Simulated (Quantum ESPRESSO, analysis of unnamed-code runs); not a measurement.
# Vibrations at C_P in AlP (F-43m) from displaced atoms (Quantum ESPRESSO)

Aim: the highest vibrational modes at C_P in AlP (F-43m), charge −1, from forces under small displacements. Model: a cell of 64 host atoms with 1 P taken out and 1 C put in.

Main program and level: Quantum ESPRESSO 7.5; Quantum ESPRESSO plane-wave DFT, LDA, GBRV 1.5 LDA potentials; relaxation and finite-displacement force constants of a defect supercell.

## Step 1: Set-up

The cell holds 64 atoms: 32 Al, 31 P and 1 C. Cell: a = 10.865 Å, b = 10.865 Å, c = 10.865 Å, α = 90.0°, β = 90.0°, γ = 90.0°. It derives from AlP. Nearest the centre at fractional (0.375, 0.375, 0.375): C8 at 0.02 Å, Al34 at 2.33 Å, Al19 at 2.35 Å, Al57 at 2.36 Å, Al12 at 2.36 Å, P53 at 3.81 Å, P7 at 3.84 Å, P21 at 3.84 Å. The cell carries charge −1.

The host's cell was relaxed beforehand at this level; the supercell's shortest repeat is 10.9 Å, and it is sampled at the zone centre.

## Step 2: Relaxation

Harmonic modes want a structure without forces; the start is slightly displaced and has no symmetry.

Contents of pw.in:

```
&CONTROL
  calculation = 'relax'
  prefix = 'pwscf'
  outdir = './tmp'
  pseudo_dir = './pseudo'
  tprnfor = .true.
  disk_io = 'low'
  nstep = 90
  forc_conv_thr = 0.00047
  etot_conv_thr = 0.0001
/
&SYSTEM
  ibrav = 0
  A = 10.86466025
  nat = 64
  ntyp = 3
  ecutwfc = 45
  ecutrho = 360
  nbnd = 136
  occupations = 'smearing'
  smearing = 'fd'
  degauss = 0.00073499
  tot_charge = -1
  nosym = .true.
/
&ELECTRONS
  conv_thr = 6d-08
  electron_maxstep = 100
  mixing_beta = 0.5
/
&IONS
  ion_dynamics = 'bfgs'
/
ATOMIC_SPECIES
Al    26.9815 al_lda_v1.uspp.F.UPF
P     30.9738 p_lda_v1.5.uspp.F.UPF
C     12.0110 c_lda_v1.2.uspp.F.UPF
CELL_PARAMETERS alat
   1.0000000003    0.0000000000    0.0000000000
   0.0000000000    0.0000000000   -1.0000000003
   0.0000000000    1.0000000003    0.0000000000
ATOMIC_POSITIONS alat
Al     0.0000016984    0.0004124550   -0.0003784810
Al    -0.0012295716    0.2493722711   -0.2513690901
Al     0.2500830357    0.2518503321   -0.0006795516
Al     0.2491433581    0.0006762872   -0.2495072737
P      0.1251455374    0.3737153745   -0.1250403858
P      0.1259599516    0.1231441465   -0.3756317950
P      0.3723751282    0.1232196346   -0.1275427418
C      0.3746754279    0.3732501343   -0.3746254863
Al     0.0002164142    0.4997419190   -0.0034746964
Al    -0.0007437318    0.7499330387   -0.2498435631
Al     0.2478874594    0.7493404031   -0.0013509660
Al     0.2488833008    0.5014647012   -0.2511149010
P      0.1249550998    0.8762210093   -0.1258057322
P      0.1248457818    0.6251525095   -0.3749119415
P      0.3733086598    0.6251051211   -0.1231239771
P      0.3728639766    0.8761864838   -0.3748352172
Al    -0.0008856288    0.0027618211   -0.4989476068
Al    -0.0016557659    0.2501028789   -0.7492038093
Al     0.2497393631    0.2509428417   -0.5000918355
Al     0.2509212174    0.0019860574   -0.7509328351
P      0.1252804579    0.3743603470   -0.6248242905
P      0.1233609319    0.1242002029   -0.8752708729
P      0.3762408542    0.1265811199   -0.6268272931
P      0.3739028986    0.3758931299   -0.8777507809
Al    -0.0006394630    0.4998656836   -0.4982645363
Al     0.0009518069    0.7495482418   -0.7505088646
Al     0.2496545745    0.7521034200   -0.5005909412
Al     0.2495807319    0.5004867927   -0.7501667387
P      0.1247276249    0.8734618935   -0.6250159070
P      0.1243875816    0.6266099830   -0.8740983312
P      0.3749666669    0.6259227824   -0.6254692319
P      0.3764525900    0.8749925455   -0.8741945692
Al     0.4982177632    0.0004786345   -0.0023307735
Al     0.4971899782    0.2495796323   -0.2512424608
Al     0.7502264953    0.2530991627   -0.0011482962
Al     0.7491385693    0.0002835854   -0.2493193346
P      0.6247564499    0.3747156880   -0.1240301635
P      0.6257177966    0.1235728834   -0.3751093197
P      0.8750487181    0.1235441543   -0.1246412602
P      0.8738154858    0.3763420578   -0.3747338907
Al     0.5001232987    0.4991840128   -0.0001637555
Al     0.4972418656    0.7484379530   -0.2494990551
Al     0.7470612516    0.7511688474   -0.0024107010
Al     0.7510447708    0.4988326875   -0.2489245071
P      0.6251807944    0.8728782106   -0.1232753965
P      0.6269904543    0.6249091484   -0.3753781752
P      0.8747792842    0.6236536824   -0.1234832659
P      0.8742504712    0.8749293256   -0.3760952434
Al     0.4991356292   -0.0017640568   -0.4982644613
Al     0.4997872633    0.2513335737   -0.7499816040
Al     0.7490412907    0.2495489709   -0.5007734680
Al     0.7500109887   -0.0005181020   -0.7504140790
P      0.6230967082    0.3738860501   -0.6227163703
P      0.6240732802    0.1235446939   -0.8745342798
P      0.8769429126    0.1229925406   -0.6252878902
P      0.8741273740    0.3725686961   -0.8739853435
Al     0.4999676329    0.5000986344   -0.5010386587
Al     0.5006278856    0.7492554339   -0.7501972957
Al     0.7484699099    0.7483210208   -0.4981561341
Al     0.7492998798    0.5004027008   -0.7500466521
P      0.6243909450    0.8742986977   -0.6241300937
P      0.6245832348    0.6247909136   -0.8749693207
P      0.8766243147    0.6259395293   -0.6244717735
P      0.8742219206    0.8730920224   -0.8736890574
K_POINTS gamma
```

The run is started by

```
$ OMP_NUM_THREADS=1 mpirun -n 4 pw.x -in pw.in > pw.out
```

The log of the run:

```text
[shortened: banners, details of potentials and solvers, and blank lines are left out]
     gamma-point specific algorithms are used
     bravais-lattice index     =            0
     lattice parameter (alat)  =      20.5312  a.u.
     unit-cell volume          =    8654.5612 (a.u.)^3
     number of atoms/cell      =           64
     number of atomic types    =            3
     number of electrons       =       256.00
     number of Kohn-Sham states=          136
     kinetic-energy cutoff     =      45.0000  Ry
     charge density cutoff     =     360.0000  Ry
     scf convergence threshold =      6.0E-08
     mixing beta               =       0.5000
     number of iterations used =            8  plain     mixing
     energy convergence thresh.=      1.0E-04
     force convergence thresh. =      4.7E-04
     Exchange-correlation= SLA  PZ   NOGX NOGC
                           (   1   1   0   0   0   0   0)
     nstep                     =           90
     crystal axes: (cart. coord. in units of alat)
               a(1) = (   1.000000   0.000000   0.000000 )
               a(2) = (   0.000000   0.000000  -1.000000 )
               a(3) = (   0.000000   1.000000   0.000000 )
     PseudoPot. # 1 for Al read from file:
     al_lda_v1.uspp.F.UPF
     Pseudo is Ultrasoft + core correction, Zval =  3.0
[...]
PseudoPot. # 2 for P  read from file:
     p_lda_v1.5.uspp.F.UPF
     Pseudo is Ultrasoft + core correction, Zval =  5.0
[...]
PseudoPot. # 3 for C  read from file:
     c_lda_v1.2.uspp.F.UPF
     Pseudo is Ultrasoft + core correction, Zval =  4.0
     atomic species   valence    mass     pseudopotential
     Al                3.00    26.98150     Al( 1.00)
     P                 5.00    30.97380     P ( 1.00)
     C                 4.00    12.01100     C ( 1.00)
     No symmetry found
     site n.     atom                  positions (alat units)
         1        Al     tau(   1) = (   0.0000017   0.0004125  -0.0003785  )
         2        Al     tau(   2) = (  -0.0012296   0.2493723  -0.2513691  )
         3        Al     tau(   3) = (   0.2500830   0.2518503  -0.0006796  )
         4        Al     tau(   4) = (   0.2491434   0.0006763  -0.2495073  )
[...]
number of k points=     1  Fermi-Dirac smearing, width (Ry)=  0.0007
                       cart. coord. in units 2pi/alat
        k(    1) = (   0.0000000   0.0000000   0.0000000), wk =   2.0000000
     Dense  grid:   498822 G-vectors     FFT dimensions: ( 125, 125, 125)
     Smooth grid:   176222 G-vectors     FFT dimensions: (  90,  90,  90)
     starting charge     254.9253, renormalised to     256.0000
     Self-consistent Calculation
     iteration #  1     ecut=    45.00 Ry     beta= 0.50
     total energy              =    -707.48106287 Ry
     estimated scf accuracy    <       3.84917249 Ry
     iteration #  2     ecut=    45.00 Ry     beta= 0.50
     total energy              =    -706.44896608 Ry
     estimated scf accuracy    <       9.19887220 Ry
     iteration #  3     ecut=    45.00 Ry     beta= 0.50
     total energy              =    -708.31004998 Ry
     estimated scf accuracy    <       1.96001684 Ry
[...]
estimated scf accuracy    <       0.00008105 Ry
     iteration # 10     ecut=    45.00 Ry     beta= 0.50
     total energy              =    -708.33129077 Ry
     estimated scf accuracy    <       0.00004977 Ry
[... 119 further cycles ...]
     iteration #  7     ecut=    45.00 Ry     beta= 0.50
     total energy              =    -708.53868808 Ry
     estimated scf accuracy    <          3.6E-09 Ry
     iteration #  8     ecut=    45.00 Ry     beta= 0.50
     End of self-consistent calculation
          k = 0.0000 0.0000 0.0000 ( 21934 PWs)   bands (ev):
    -6.6541  -5.7761  -5.7437  -5.7436  -5.7434  -5.7344  -5.7343  -5.0775
    -5.0702  -5.0700  -5.0698  -5.0486  -5.0485  -5.0482  -5.0460  -5.0458
    -5.0236  -5.0233  -5.0231  -4.9006  -4.8719  -4.8716  -4.8712  -4.2579
    -4.2405  -4.2404  -4.1603  -4.1482  -4.1481  -4.1479  -4.1273  -4.1271
[...]
the Fermi energy is     5.9064 ev
!    total energy              =    -708.53868808 Ry
     estimated scf accuracy    <          5.4E-10 Ry
     smearing contrib. (-TS)   =       0.00000000 Ry
     internal energy E=F+TS    =    -708.53868808 Ry
     The total energy is F=E-TS. E is the sum of the following terms:
     one-electron contribution =     110.42770409 Ry
     hartree contribution      =      61.02228132 Ry
     xc contribution           =    -324.22244248 Ry
     ewald contribution        =    -555.76623100 Ry
     convergence has been achieved in   8 iterations
     Forces acting on atoms (cartesian axes, Ry/au):
     atom    1 type  1   force =     0.00056025    0.00046908   -0.00059936
     atom    2 type  1   force =    -0.00014864    0.00017333    0.00023429
     atom    3 type  1   force =    -0.00000419    0.00005699    0.00033412
     atom    4 type  1   force =     0.00016368   -0.00017353    0.00008313
[...]
Total force =     0.002746     Total SCF correction =     0.000049
     Energy error            =      2.6E-05 Ry
     Gradient error          =      6.0E-04 Ry/Bohr
     number of scf cycles    =  14
     number of bfgs steps    =  13
     energy             old  =    -708.5386618934 Ry
     energy             new  =    -708.5386880834 Ry
     CASE: energy            _new < energy            _old
     new trust radius        =       0.0027237141 bohr
     new conv_thr            =       0.0000000006 Ry
ATOMIC_POSITIONS (alat)
Al              -0.0004124638        0.0001024334       -0.0000166341
Al               0.0014613240        0.2497758775       -0.2504966014
Al               0.2495938201        0.2501855363       -0.0023597548
Al               0.2494320297        0.0019131069       -0.2503245387
[...]
Self-consistent Calculation
     iteration #  1     ecut=    45.00 Ry     beta= 0.50
     total energy              =    -708.53869757 Ry
     estimated scf accuracy    <       0.00000395 Ry
     iteration #  2     ecut=    45.00 Ry     beta= 0.50
     total energy              =    -708.53869799 Ry
     estimated scf accuracy    <       0.00000459 Ry
     iteration #  3     ecut=    45.00 Ry     beta= 0.50
     total energy              =    -708.53869881 Ry
     estimated scf accuracy    <       0.00000018 Ry
[...]
estimated scf accuracy    <       0.00000001 Ry
     iteration #  6     ecut=    45.00 Ry     beta= 0.50
     total energy              =    -708.53869889 Ry
     estimated scf accuracy    <          2.5E-09 Ry
     iteration #  7     ecut=    45.00 Ry     beta= 0.50
     total energy              =    -708.53869889 Ry
     estimated scf accuracy    <          6.1E-10 Ry
     iteration #  8     ecut=    45.00 Ry     beta= 0.50
     End of self-consistent calculation
          k = 0.0000 0.0000 0.0000 ( 21934 PWs)   bands (ev):
    -6.6541  -5.7750  -5.7437  -5.7436  -5.7434  -5.7351  -5.7350  -5.0752
    -5.0705  -5.0704  -5.0703  -5.0486  -5.0484  -5.0479  -5.0471  -5.0469
    -5.0238  -5.0235  -5.0234  -4.9019  -4.8713  -4.8709  -4.8705  -4.2573
    -4.2411  -4.2410  -4.1609  -4.1479  -4.1478  -4.1477  -4.1271  -4.1269
[...]
the Fermi energy is     5.9066 ev
!    total energy              =    -708.53869889 Ry
     estimated scf accuracy    <          5.9E-11 Ry
     smearing contrib. (-TS)   =       0.00000000 Ry
     internal energy E=F+TS    =    -708.53869889 Ry
     The total energy is F=E-TS. E is the sum of the following terms:
     one-electron contribution =     110.41647329 Ry
     hartree contribution      =      61.02798927 Ry
     xc contribution           =    -324.22269140 Ry
     ewald contribution        =    -555.76047004 Ry
     convergence has been achieved in   8 iterations
     Forces acting on atoms (cartesian axes, Ry/au):
     atom    1 type  1   force =     0.00031041    0.00017063   -0.00030053
     atom    2 type  1   force =    -0.00004177    0.00013901    0.00017974
     atom    3 type  1   force =     0.00000127   -0.00002430    0.00028097
     atom    4 type  1   force =     0.00017247   -0.00013474    0.00004343
[...]
Total force =     0.001994     Total SCF correction =     0.000011
     Energy error            =      1.1E-05 Ry
     Gradient error          =      3.8E-04 Ry/Bohr
     bfgs converged in  15 scf cycles and  14 bfgs steps
     (criteria: energy <  1.0E-04 Ry, force <  4.7E-04 Ry/Bohr)
     End of BFGS Geometry Optimization
     Final energy             =    -708.5386988858 Ry
Begin final coordinates
ATOMIC_POSITIONS (alat)
Al              -0.0004124638        0.0001024334       -0.0000166341
Al               0.0014613240        0.2497758775       -0.2504966014
Al               0.2495938201        0.2501855363       -0.0023597548
Al               0.2494320297        0.0019131069       -0.2503245387
[...]
End final coordinates
   JOB DONE.
```

It took 12 min on 4 MPI ranks of Arm Neoverse V1, shared host; peak memory 2.7 GiB.

Step by step:

```
step  energy less that of the first step (eV)
   0                                   0.0000
   1                                  -0.8603
   2                                  -1.5955
   3                                  -2.3352
   4                                  -2.5990
   5                                  -2.6711
   6                                  -2.7573
   7                                  -2.8007
   8                                  -2.8121
   9                                  -2.8172
  10                                  -2.8197
  11                                  -2.8207
  12                                  -2.8213
  13                                  -2.8217
  14                                  -2.8218
```

The atoms that moved most (Å):

```
atom      dx      dy      dz  length
Al57  -0.210  -0.208   0.217   0.367
Al12   0.213  -0.223  -0.197   0.366
Al19   0.207   0.196   0.205   0.351
Al34  -0.182   0.210  -0.195   0.340
 P46  -0.082  -0.057  -0.013   0.101
 P38  -0.068   0.069   0.019   0.099
 P15  -0.008  -0.059  -0.075   0.095
 P37  -0.059  -0.018  -0.066   0.090
```

First to last step the energy falls by 2.822 eV; the largest move, 0.37 Å, is that of Al57 and 1 other atom alike.

## Step 3: Displaced atoms

Forces at +u and −u give one row of force constants by a central difference; the threshold is tighter, since small differences of forces are read.

5 atoms, the light atom and those nearest to it (C8, Al12, Al19, Al34 and Al57) are moved by ±0.015 Å along x, y and z, one at a time: 30 runs. The first:

Contents of pw.in:

```
&CONTROL
  calculation = 'scf'
  prefix = 'pwscf'
  outdir = './tmp'
  pseudo_dir = './pseudo'
  tprnfor = .true.
  disk_io = 'low'
/
&SYSTEM
  ibrav = 0
  A = 10.86466025
  nat = 64
  ntyp = 3
  ecutwfc = 45
  ecutrho = 360
  nbnd = 136
  occupations = 'smearing'
  smearing = 'fd'
  degauss = 0.00073499
  tot_charge = -1
  nosym = .true.
/
&ELECTRONS
  conv_thr = 1d-09
  electron_maxstep = 100
  mixing_beta = 0.5
  startingpot = 'file'
  startingwfc = 'file'
/
ATOMIC_SPECIES
Al    26.9815 al_lda_v1.uspp.F.UPF
P     30.9738 p_lda_v1.5.uspp.F.UPF
C     12.0110 c_lda_v1.2.uspp.F.UPF
CELL_PARAMETERS alat
   1.0000000003    0.0000000000    0.0000000000
   0.0000000000    0.0000000000   -1.0000000003
   0.0000000000    1.0000000003    0.0000000000
ATOMIC_POSITIONS alat
Al    -0.0004124638    0.0001024334   -0.0000166341
Al     0.0014613240    0.2497758775   -0.2504966014
[... 5 atom lines left out ...]
C      0.3759606001    0.3750199988   -0.3751879058
[... 3 atom lines left out ...]
Al     0.2685060729    0.4808982778   -0.2692042603
[... 6 atom lines left out ...]
Al     0.2687460037    0.2690052341   -0.4812370491
[... 14 atom lines left out ...]
Al     0.4804431094    0.2688972982   -0.2692129641
[... 11 atom lines left out ...]
P      0.6194645058    0.6196402272   -0.3765372505
[... 10 atom lines left out ...]
Al     0.4806290829    0.4809412703   -0.4810846782
[... 6 atom lines left out ...]
P      0.8743694752    0.8747111711   -0.8750415569
K_POINTS gamma
```

The log of the run:

```text
[shortened: banners, details of potentials and solvers, and blank lines are left out]
[banner, memory and clock lines left out]
     gamma-point specific algorithms are used
     bravais-lattice index     =            0
     lattice parameter (alat)  =      20.5312  a.u.
     unit-cell volume          =    8654.5612 (a.u.)^3
     number of atoms/cell      =           64
     number of atomic types    =            3
     number of electrons       =       256.00
     number of Kohn-Sham states=          136
     kinetic-energy cutoff     =      45.0000  Ry
     charge density cutoff     =     360.0000  Ry
     scf convergence threshold =      1.0E-09
     mixing beta               =       0.5000
     number of iterations used =            8  plain     mixing
     Exchange-correlation= SLA  PZ   NOGX NOGC
                           (   1   1   0   0   0   0   0)
     crystal axes: (cart. coord. in units of alat)
               a(1) = (   1.000000   0.000000   0.000000 )
[...]
The initial density is read from file :
     ./tmp/pwscf.save/charge-density
     Self-consistent Calculation
     iteration #  1     ecut=    45.00 Ry     beta= 0.50
     total energy              =    -708.53611213 Ry
     estimated scf accuracy    <       0.00862871 Ry
     iteration #  2     ecut=    45.00 Ry     beta= 0.50
[...]
total energy              =    -708.53857252 Ry
     estimated scf accuracy    <          1.4E-09 Ry
     iteration # 12     ecut=    45.00 Ry     beta= 0.50
[...]
k = 0.0000 0.0000 0.0000 ( 21934 PWs)   bands (ev):
    -6.6541  -5.7750  -5.7438  -5.7437  -5.7433  -5.7351  -5.7349  -5.0755
[...]
the Fermi energy is     5.9066 ev
!    total energy              =    -708.53857252 Ry
     estimated scf accuracy    <          6.4E-11 Ry
[...]
convergence has been achieved in  12 iterations
     Forces acting on atoms (cartesian axes, Ry/au):
     atom    1 type  1   force =     0.00027276    0.00017996   -0.00031000
[...]
Total force =     0.010562     Total SCF correction =     0.000017
```

Wall time 58 s (4 MPI ranks); peak memory 2.4 GiB.

Force on C8 when it is itself moved (eV/Å):

```
move       Fx       Fy       Fz
  −x   0.2305  -0.0062   0.0051
  +x  -0.2298  -0.0067   0.0056
  −y   0.0006   0.2238   0.0053
  +y   0.0001  -0.2366   0.0054
  −z   0.0002  -0.0064   0.2355
  +z   0.0006  -0.0064  -0.2248
```

The 30 runs took 28 min together.

## Step 4: The modes

The force constants among the moved atoms are symmetrised, corrected on the diagonal by the sum over all atoms, weighted by the masses and diagonalised.

Frequencies (cm⁻¹): 235, 235, 235, 287, 287, 287, 323, 323, 326, 326, 326, 421, 640, 640, 640.

The highest, neighbours within 1.3 cm⁻¹ together:

```
mode (cm⁻¹)  modes   mostly on  share
        640      3          C8   0.82
        421      1  4 Al atoms   1.00
        326      3  4 Al atoms   0.99
        323      2  4 Al atoms   1.00
        287      3  4 Al atoms   1.00
```

With one mass changed (modes that lie mostly on that atom and can be followed):

```
atom  new mass (u)  mode (cm⁻¹)  with the new mass (cm⁻¹)  old over new
  C8        13.003          640                       620         1.033
  C8        13.003          640                       620         1.033
  C8        13.003          640                       619         1.033
```

## Step 5: Summary of results

| Item | Value |
| --- | --- |
| atoms displaced | 5 |
| highest modes | 640 (3 modes), 421, 326 (3 modes), 323 (2 modes) cm⁻¹ |
| highest mode lies on | C8, share 0.82 |

**Reading.** The highest mode lies at 640 cm⁻¹, with a share of 0.82 on C8. In the relaxed cell the nearest neighbours of C8 are Al57 at 1.99 Å, Al19 at 1.99 Å and Al12 at 1.99 Å. A mass of 13.00 u on C8 moves the 640 cm⁻¹ mode to 620 cm⁻¹, a ratio of 1.033 against 1.040 for the atom alone on a fixed wall. The host's spectrum isn't part of this session; modes inside it are discrete here only because the other atoms are held. The runs told in this session's steps took 41 min of wall time together, on 4 MPI ranks. Limits: harmonic modes at zero temperature, one cell at the zone centre, and LDA's own bond lengths, which move frequencies by a few per cent; hydrogen in a bridge or a short hydrogen bond is strongly anharmonic, and modes on the outer displaced atoms depend on the cut.

[Logs are printed without paths, hosts, clocks, repeated set-up lines and the standing remarks that a program may print on its own settings, such as how far it seeks lower states.]

[Hosts, paths, dates, database ids (printed as entryN), source tags and the programs' standing remarks are cut or masked in the printed files.]
